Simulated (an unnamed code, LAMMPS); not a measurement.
# How settings change the result for liquid mixture of pyridine and H2O at 300 K (123 atoms), part 2 of 3

One fixed geometry of liquid mixture of pyridine and H2O at 300 K (123 atoms) is solved on a ladder of settings. A setting counts as converged where the r.m.s. difference of forces stays under 1 % of the r.m.s. force.

unnamed code; Kohn-Sham DFT, PBE+D3(BJ), PAW (set soft_2), plane waves.

The cell: 15 C, 3 N, 75 H and 30 O. The network of contacts between molecules at the start is that of the classical potential that made the cell. The density was typed from a rule of thumb and may lie off the real one at this temperature. Only the Γ point is sampled, in a cell whose shortest periodic width is 11 Å.

So far. Step 4 (Spin polarised): Forces differ from the reference by 0.023 meV/Å r.m.s., 0.0034 % of their size. The run ended on the unpolarised solution; from a start without moments that doesn't show that none is preferred.

## (5) Cutoff 500 eV

A higher cutoff tests whether the basis of the reference is converged. It goes from 420 to 500 eV.

Contents of input.yaml:

```yaml
crystal:
  lattice:
    - [10.91194, 0.0, 0.0]
    - [0.0, 10.91194, 0.0]
    - [0.0, 0.0, 10.91194]
  atoms:
    [... the 123 atom lines of step 3 ...]
kpoints:
  mp_grid: { grid: [1, 1, 1] }
hamiltonian:
  xc: pbe
  dispersion: d3bj
scf:
  occupations: { method: fermi_dirac, width: 0.025 }
output:
  forces: true
  stress: true
  populations: intrinsic
  dos:
    method: { smearing: { sigma: 0.08 } }
    de: 0.1
    projected: { site_lists: { C: [C], H: [H], "N": ["N"], O: [O] } }
  eigenvalues: true
basis:
  ecutwfc: "500 eV"
```

Started as:

```console
> dft run input.yaml --threads 4 --pin off --max-ram 8192MiB --backend cpu --events-out ev --progress --plain --runs-dir out
```

Numbers of over 12 decimals in the logs are rounded to 6 here.

What it wrote:

```text
[...]
Crystal: 123 atoms, lattice volume = 1299.289 Å³
Basis set: ecut = 500 eV, 32987 PW (Γ), exchange–correlation on 160×160×160 points (8 copies of the dense FFT grid, shifted against one another)
Bands: 288, of which v1, the nominal top of the filled ones, is band 165 counted from 1 (164 counted from 0)
Symmetry: 1 space group operations
[...]
k-points: 1
[...]
SCF iter   1: F=—  HF=-23145.923803 eV  |F-HF|=—  |Δ(HF+E_count)|=         —  Δρ=3.76e-3  dr2=2.88e-1  ethr=1.77e-3  ⟨swp⟩=6.0  Hψ=1296  notcnv=0  defer=32
[...]
SCF iter   8: F=—  HF=-23145.831306 eV  |F-HF|=—  |Δ(HF+E_count)|=   8.30e-7  Δρ=6.11e-6  dr2=4.73e-7  ethr=1.27e-9  ⟨swp⟩=2.0  Hψ=312  notcnv=0  defer=116
SCF iter   9: F=-23145.831306 eV  HF=-23145.831306 eV  |F-HF|=3.25e-9  |Δ(HF+E_count)|=   1.80e-7  Δρ=2.44e-6  dr2=7.80e-8  ethr=3.03e-11  ⟨swp⟩=15.0  Hψ=1919  notcnv=0
SCF 1 converged in 9 iterations: F = -23145.831306 eV  dr2 = 7.80e-8
[...]
SCF converged after 9 iterations
Free energy (F): -23145.831306 eV
[...]
Internal energy: -23145.831306 eV  (E = F + TS)
E sigma→0 (E₀):  -23145.831306 eV
Fermi energy:    -0.247313 eV
[...]
Σ components = -23145.831306   (vs F -23145.831306, Δ=0.00e0)
--- Forces (eV/Å), atoms counted from 1 ---
  atom   1  C     -0.88194781    -0.12961038     0.30788480
  atom   2  C      0.52454425    -0.61108506     0.25891943
  atom   3  C      1.24324026     0.39450430     0.55572129
  atom   4  N      0.08995992     1.05370565    -2.64022080
[...]
atom 123  H      0.69617331    -0.11006042    -0.70364360
  max |Σ_I F_I| component: 7.82e-5 eV/Å
--- Stress (GPa, compression-positive) ---
       -1.658492      -0.454085      -0.004070
       -0.454084      -0.741827      -0.445350
       -0.004071      -0.445351      -1.766707
  P = ⅓ Tr σ = -1.3890 GPa (-13.890 kbar)
--- Band table (eV) ---
[...]
--- intrinsic populations: 123 sites ---
  site symbol       q [e]
     0      C      4.1384
     1      C      4.1865
     2      C      4.0448
[...]
122      H      0.6318
  spilling = 0.000000 (of n_electrons = 330.000000)
```

It took 14 s on 4 threads of Arm Neoverse V2, shared host; peak memory 1.7 GiB; 52 s of CPU time.

Forces differ from the reference by 5.4 meV/Å r.m.s., 0.78 % of their size, within a tolerance of 1 %; the energy by -3.5 meV/atom and the pressure by -0.029 GPa.

## (6) Cutoff 200 eV

The basis is cut, and this run measures the price in accuracy. It goes from 420 to 200 eV.

input.yaml: that of step 5 with these lines changed.

```diff
@@ -19,3 +19,3 @@
   dos:
-    method: { smearing: { sigma: 0.08 } }
+    method: { smearing: { sigma: 0.15 } }
     de: 0.1
@@ -24,2 +24,2 @@
 basis:
-  ecutwfc: "500 eV"
+  ecutwfc: "200 eV"
```

What it wrote:

```text
Warning: basis.ecutwfc = 200 eV is below the records' recommended 420 eV, and the density's cutoff is lower with it unless basis.ecutrho_ratio is high enough to keep the records' density cutoff: compare with a run at a higher cutoff
[...]
Crystal: 123 atoms, lattice volume = 1299.289 Å³
Basis set: ecut = 200 eV, 8385 PW (Γ), exchange–correlation on 108×108×108 points (8 copies of the dense FFT grid, shifted against one another)
Bands: 288, of which v1, the nominal top of the filled ones, is band 165 counted from 1 (164 counted from 0)
Symmetry: 1 space group operations
[...]
k-points: 1
[...]
SCF iter   1: F=—  HF=-22923.322383 eV  |F-HF|=—  |Δ(HF+E_count)|=         —  Δρ=9.50e-2  dr2=4.61e1  ethr=1.77e-3  ⟨swp⟩=6.0  Hψ=1280  notcnv=0  defer=35
[...]
SCF iter  10: F=-22907.935672 eV  HF=-22907.935672 eV  |F-HF|=2.46e-8  |Δ(HF+E_count)|=   9.91e-8  Δρ=2.28e-6  dr2=6.88e-8  ethr=3.03e-11  ⟨swp⟩=15.0  Hψ=1839  notcnv=0
SCF 1 converged in 10 iterations: F = -22907.935672 eV  dr2 = 6.88e-8
[...]
SCF converged after 10 iterations
Free energy (F): -22907.935672 eV
[...]
Internal energy: -22907.935672 eV  (E = F + TS)
E sigma→0 (E₀):  -22907.935672 eV
Fermi energy:    -0.089258 eV
[...]
--- Forces (eV/Å), atoms counted from 1 ---
  atom   1  C     -0.68659086     0.92460984     0.21283401
  atom   2  C      0.77284653    -0.06274047     1.05446614
  atom   3  C      1.00079554    -0.41643317     0.82101936
  atom   4  N     -0.05078813     0.50360960    -1.80770198
  atom   5  C     -0.87446496    -2.76291804    -0.85745189
  atom   6  C     -0.02912950     1.21247304    -1.50567548
  atom   7  H      0.61514297     0.53818245    -0.01421497
  atom   8  H     -0.65162988    -0.01878228    -0.35835019
  atom   9  H     -0.31735113     0.25431126     1.06879583
  atom  10  H      0.13036816     0.75858981     1.30998992
  atom  11  H      0.09695113     0.14885222     0.14066739
  atom  12  C      0.49465449     0.88898342     0.12449484
  atom  13  C     -0.90658088     1.55282334    -0.65805918
  atom  14  C     -0.08354997     1.36252902    -1.14727297
[...]
atom 122  H     -1.30218590     0.77621324     1.51603193
  atom 123  H      0.90027898    -0.99557254    -0.94417331
  max |Σ_I F_I| component: 1.81e-4 eV/Å
--- Stress (GPa, compression-positive) ---
       -3.227215      -0.325185       0.247783
       -0.325184      -1.539017      -0.411922
        0.247783      -0.411923      -3.065427
  P = ⅓ Tr σ = -2.6106 GPa (-26.106 kbar)
--- Band table (eV) ---
[...]
--- intrinsic populations: 123 sites ---
  site symbol       q [e]
     0      C      4.1378
     1      C      4.1875
     2      C      4.0381
[...]
122      H      0.6117
  spilling = -0.000000 (of n_electrons = 330.000000)
```

It took 5.7 s on 4 threads; peak memory 0.67 GiB.

The program notes that the cutoff lies under the one recommended for these potentials.

Forces differ from the reference by 526 meV/Å r.m.s., 77 % of their size, far over a tolerance of 1 %; the energy by +1931 meV/atom, the pressure by -1.3 GPa and the gap by +0.081 eV. The setting is coarser than the default on purpose.

## (7) Functional r2SCAN+D3(BJ) (500 eV)

The meta-GGA r2SCAN uses the kinetic energy density as well as the density and its gradient. Besides, the parameters of the dispersion term change with the functional and the cutoff goes from 420 to 500 eV.

This step: Kohn-Sham DFT, r2SCAN+D3(BJ), PAW (set soft_2), plane waves (unnamed code).

input.yaml: that of step 6 with these lines changed.

```diff
@@ -10,3 +10,3 @@
 hamiltonian:
-  xc: pbe
+  xc: r2scan
   dispersion: d3bj
@@ -23,3 +23 @@
   eigenvalues: true
-basis:
-  ecutwfc: "200 eV"
```

What it wrote:

```text
Warning: the engine holds no damping parameters fitted to this dispersion correction and functional, so the run takes those fitted to r2scan beside the three-body term, which d3bj leaves out (hamiltonian.dispersion, under Limitations)
[...]
Crystal: 123 atoms, lattice volume = 1299.289 Å³
Basis set: ecut = 500 eV, 32987 PW (Γ), exchange–correlation on 320×320×320 points (64 copies of the dense FFT grid, shifted against one another)
Bands: 288, of which v1, the nominal top of the filled ones, is band 165 counted from 1 (164 counted from 0)
Symmetry: 1 space group operations
[...]
k-points: 1
[...]
SCF iter   1: F=—  HF=-23193.694597 eV  |F-HF|=—  |Δ(HF+E_count)|=         —  Δρ=6.42e-3  dr2=5.90e-1  dr2_τ=7.46e0  ethr=1.77e-3  ⟨swp⟩=6.0  Hψ=1340  notcnv=0  defer=35
[...]
SCF iter   8: F=—  HF=-23192.022110 eV  |F-HF|=—  |Δ(HF+E_count)|=   4.66e-6  Δρ=8.37e-6  dr2=9.17e-7  dr2_τ=1.31e-7  ethr=1.89e-9  ⟨swp⟩=2.0  Hψ=337  notcnv=0  defer=116
SCF iter   9: F=-23192.022111 eV  HF=-23192.022111 eV  |F-HF|=1.26e-7  |Δ(HF+E_count)|=   9.69e-7  Δρ=2.40e-6  dr2=8.72e-8  dr2_τ=9.36e-9  ethr=3.03e-11  ⟨swp⟩=14.0  Hψ=2118  notcnv=0
SCF 1 converged in 9 iterations: F = -23192.022111 eV  dr2 = 8.72e-8
[...]
SCF converged after 9 iterations
Free energy (F): -23192.022111 eV
[...]
Internal energy: -23192.022111 eV  (E = F + TS)
E sigma→0 (E₀):  -23192.022111 eV
Fermi energy:    -0.428711 eV
[...]
Σ components = -23192.022111   (vs F -23192.022111, Δ=0.00e0)
--- Forces (eV/Å), atoms counted from 1 ---
  atom   1  C     -0.95850945    -0.17143293     0.33063772
  atom   2  C      0.56513447    -0.66772055     0.18793443
  atom   3  C      1.32012461     0.28130349     0.42839844
  atom   4  N      0.21016435     1.42188088    -2.64827940
[...]
atom 123  H      0.76696924    -0.55373702    -0.78646890
  max |Σ_I F_I| component: 2.16e-4 eV/Å
--- Stress (GPa, compression-positive) ---
       -3.350658      -0.554128      -0.227193
       -0.554128      -2.702613      -0.355815
       -0.227195      -0.355818      -3.544507
  P = ⅓ Tr σ = -3.1993 GPa (-31.993 kbar)
--- Band table (eV) ---
[...]
--- intrinsic populations: 123 sites ---
  site symbol       q [e]
     0      C      4.1351
     1      C      4.1889
     2      C      4.0360
[...]
122      H      0.6221
  spilling = 0.000000 (of n_electrons = 330.000000)
```

It took 32 s on 4 threads; peak memory 3.1 GiB.

Notices of the run: dispersion damping borrowed.

Forces differ from the reference by 239 meV/Å r.m.s., 35 % of their size; the pressure by -1.8 GPa and the gap by +0.44 eV. It took 32 s and 9 cycles; the reference's time can't be set against it, since the two runs asked for unlike analyses.

## (8) All settings compared

Each row is set against the plane-wave reference (Kohn-Sham DFT, PBE+D3(BJ), PAW (set soft_2), plane waves; r.m.s. force component 0.687 eV/Å). Energies are set beside the reference only for runs with its functional, potentials and electron count. The program adds a Pulay correction for the finite basis to its stress, so pressure follows the cutoff otherwise than in a code without one. Times are for 4 threads of Arm Neoverse V2, shared host. The reference's time includes ELF and grids, which some other runs skip.

```
                              run  Δ force, r.m.s. (meV/Å)  share of r.m.s. force (%)  Δ energy (meV/atom)  Δ pressure (GPa)  Δ gap (eV)  cycles   time  host memory (GiB)
                        reference                        -                          -                    -                 -           -       9   14 s                1.4
                 spin polarised §                    0.023                     0.0034                    0                 0           0      12   15 s                1.6
                    cutoff 500 eV                     5.38                      0.783                -3.49           -0.0295      1.0e-4       9   14 s                1.7
                    cutoff 200 eV                      526                       76.6                 1931             -1.25      0.0808      10  5.7 s               0.67
functional r2SCAN+D3(BJ) (500 eV)                      239                       34.8                    -             -1.84       0.439       9   32 s                3.1
```

§ No starting moments were typed, so this run doesn't test for magnetism.

## (9) What the reference run shows

The comparisons rest on this run, so its electronic structure is set out here.

Length of the force by element:

| element | coordination | atoms | mean length of the force (eV/Å) | spread | least | most |
| --- | --- | --- | --- | --- | --- | --- |
| C | all | 15 | 1.83 | 0.825 | 0.821 | 3.13 |
| H | all | 75 | 0.939 | 0.467 | 0.241 | 3.51 |
| N | all | 3 | 2.16 | 0.489 | 1.75 | 2.85 |
| O | all | 30 | 0.680 | 0.300 | 0.169 | 1.45 |

Intrinsic-atomic-orbital charges by element:

```csv
element,coordination,atoms,mean charge (e),spread,least,most
C,all,15,-0.122,0.0679,-0.207,-0.0234
H,all,75,0.344,0.0724,0.175,0.404
N,all,3,-0.265,0.0153,-0.286,-0.250
O,all,30,-0.773,0.0265,-0.826,-0.726
```

States in the cell by windows of 1 eV, zero at the Fermi level; the larger projections on atomic orbitals stand beside the total:

```csv
from (eV),to (eV),total,O p,H s,C p,N p
-14,-12,0.0,0.0,0.0,0.0,0.0
-12,-11,12.0,0.0,1.5,5.1,1.2
-11,-10,0.0,0.0,0.0,0.0,0.0
-10,-9,12.9,6.3,3.7,2.2,0.3
-9,-8,39.6,25.4,11.4,1.7,0.3
-8,-7,23.5,9.2,5.5,6.5,1.1
-7,-6,14.9,3.3,2.7,6.8,1.1
-6,-5,27.5,15.0,3.2,5.5,1.4
-5,-4,32.2,21.5,3.3,4.2,0.6
-4,-3,30.0,23.2,0.5,3.9,1.4
-3,-2,51.7,41.3,0.6,6.2,2.6
-2,-1,7.7,5.6,0.1,1.0,0.7
-1,1,0.0,0.0,0.0,0.0,0.0
1,2,4.0,0.1,0.1,2.8,0.9
2,3,9.7,0.1,1.4,6.7,0.5
3,4,2.7,0.2,1.4,0.3,0.0
4,5,11.7,0.8,6.3,0.4,0.0
```

The curve was stored every 0.10 eV, coarse against its broadening of 0.08 eV, so these counts are rough.

Between -22 and -14 eV lie 78 more states.

The levels nearest the highest filled one (over half full), pooled over k-points and spins:

```
level less the highest filled one (eV)  occupation
                                -0.311           2
                                -0.264           2
                                -0.130           2
                               -0.0945           2
                               -0.0729           2
                                     0           2
                                  3.54           0
                                  3.63           0
                                  4.24           0
                                  4.32           0
                                  4.46           0
                                  4.48           0
```

Electrostatic potential energy in the ab plane at fractional z = 0.239, with atoms of C and N and H and O within 0.2 Å of it. With pseudopotentials it is smooth inside the atoms' cores, unlike the true potential.

Values in eV, 13 rows by 16 columns, each cell a mean:
```
  5   4   4   4   5   2   2   5   5   5   5   2  -1   3   5   5
  2 -25 -25  -6   2   3   4   5   5   5   5   5   4   4   4   4
  1 -16 -18  -9   1   4   4   4   4   3   2   4   5   5   3   0
  1   4   4   3   3   4   4   4   4 -11 -18   3   5   5   1  -7
  3   4   4   3  -5  -6   3   4   4   1   1   3   5   4  -3  -1
  4   4   4   2 -18 -21   1   4   4   2   0   2   4   3  -2  -3
  5   5   4   0 -29 -32  -1   4   4   3   1   2   1  -5 -18  -4
  4   4   4   2  -3  -3   3   4   4   3   3   4   3  -7 -35 -17
  3   4   3  -2  -6   1   4   4   4   2   3   5   5   4   1   0
  0  -1   0 -23 -37  -4   4   4   4   4   4   5   5   5   5   4
-11  -5   0  -1  -8  -2   3   4   4   4   4   5   4   2   2   0
  5   4   4   5  -2 -28  -9   3   4   4   4   4   3 -10 -13   4
  5   5   5   5   3 -29 -31   2   5   5   4   3   1   2   3   4
```
Columns run along a (10.9 Å; values clipped at the 3rd and 97th percentile), rows up along b (10.9 Å). Atoms in or near the plane, at fractional coordinates: C at (0.31, 0.51), N at (0.26, 0.25), H at (0.31, 0.60), H at (0.87, 0.11), O at (0.11, 0.85), O at (0.91, 0.43), H at (0.62, 0.72), O at (0.37, 0.04), H at (0.32, 0.12).

(Part 2 of 3 ends here.)

[Logs are printed without paths, hosts, clocks, repeated set-up lines and the standing remarks that a program may print on its own settings, such as how far it seeks lower states.]

[Hosts, paths, dates, database ids (printed as entryN), source tags and the programs' standing remarks are cut or masked in the printed files.]
